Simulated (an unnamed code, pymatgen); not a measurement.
# Powder indexing, worked

A single-phase powder gives the lines below with neutrons of λ = 1.622 Å. Its formula is LaSc2Si2.

The pattern is calculated, not measured: kinematic powder neutron diffraction, constant wavelength, bound coherent scattering lengths of natural elements, Lorentz factor 1/(sin² θ cos θ), nuclear scattering alone (pymatgen; isotropic B of 1.04 Å² (La), 1.68 Å² (Sc) and 1.99 Å² (Si)). Listed are lines of intensity 2 or more between 5° and 100°, the first 20.

```csv
2θ (°),d (Å),I
15.660,5.9528,20.1
30.407,3.0925,3.3
31.623,2.9764,16.1
32.037,2.9389,12.4
34.378,2.7443,100.0
43.539,2.1867,42.2
44.442,2.1445,25.4
45.636,2.0913,12.4
46.545,2.0526,8.3
48.248,1.9843,4.8
54.801,1.7622,21.1
55.068,1.7544,8.4
58.106,1.6700,20.6
61.544,1.5851,2.3
63.269,1.5462,19.5
64.905,1.5114,12.2
65.626,1.4966,3.9
66.043,1.4882,7.3
66.995,1.4695,9.2
72.463,1.3721,12.2
```

Q: What are the crystal system, the lattice parameters and the possible space groups?

The lines index on tetragonal axes, where 1/d² = (h² + k²)/a² + l²/c². Least squares over the listed lines gives 1/a² = 0.052282 and 1/c² = 0.007055 Å⁻².

| 2θ (°) | 1/d² obs | hkl | 1/d² calc |
| --- | --- | --- | --- |
| 15.660 | 0.02822 | 002 | 0.02822 |
| 30.407 | 0.10456 | 110 | 0.10456 |
| 31.623 | 0.11288 | 004 | 0.11288 |
| 32.037 | 0.11577 | 103 | 0.11578 |
| 34.378 | 0.13278 | 112 | 0.13278 |
| 43.539 | 0.20913 | 200 | 0.20913 |
| 44.442 | 0.21745 | 114 | 0.21744 |
| 45.636 | 0.22866 | 105 | 0.22866 |
| 46.545 | 0.23735 | 202 | 0.23735 |
| 48.248 | 0.25398 | 006 | 0.25398 |
| 54.801 | 0.32201 | 204 | 0.32201 |
| 55.068 | 0.32491 | 213 | 0.32491 |
| 58.106 | 0.35855 | 116 | 0.35854 |
| 61.544 | 0.39798 | 107 | 0.39798 |
| 63.269 | 0.41826 | 220 | 0.41826 |
| 64.905 | 0.43778 | 215 | 0.43778 |
| 65.626 | 0.44647 | 222 | 0.44648 |
| 66.043 | 0.45152 | 008 | 0.45152 |
| 66.995 | 0.46311 | 206 | 0.46311 |
| 72.463 | 0.53114 | 224 | 0.53114 |

Cell: a = 4.3734 Å, c = 11.9056 Å; volume 227.7 Å³.

All indices obey h+k+l=2n, so the lattice is body-centred (I). The space group sets no further condition on zones or rows. Absences alone leave I4, I-4, I4/m, I422, I4mm, I-4m2, I-42m and I4/mmm; intensities must choose among them.

In the model, 2 formula units of LaSc2Si2 fill the cell, 22.8 Å³ a site, density 4.16 g/cm³.

The structure behind the pattern is LaSc2Si2 in I4/mmm (no. 139):

```
site  atom  x    y       z
  2a    La  0    0       0
  4d    Sc  0  1/2     1/4
  4e    Si  0    0  0.3960
```

The structure is made up (other elements in a known structure type) and was relaxed with DFT (r2SCAN) in that symmetry; it need not be stable.

Measured cost of the runs behind these results (LaSc2Si2), all on 4 threads of Arm Neoverse V1, shared host:

| program | run | level | atoms | k-mesh | cutoff | wall time |
| --- | --- | --- | --- | --- | --- | --- |
| pymatgen | neutron powder pattern | – | – | – | – | 1.6 s |
| unnamed code | cell relaxation | r2SCAN | 5 | 9×9×9 | 500 eV | 57 s |

[Logs are printed without paths, hosts, clocks, repeated set-up lines and the standing remarks that a program may print on its own settings, such as how far it seeks lower states.]

[A formula made up here can match a known compound.]
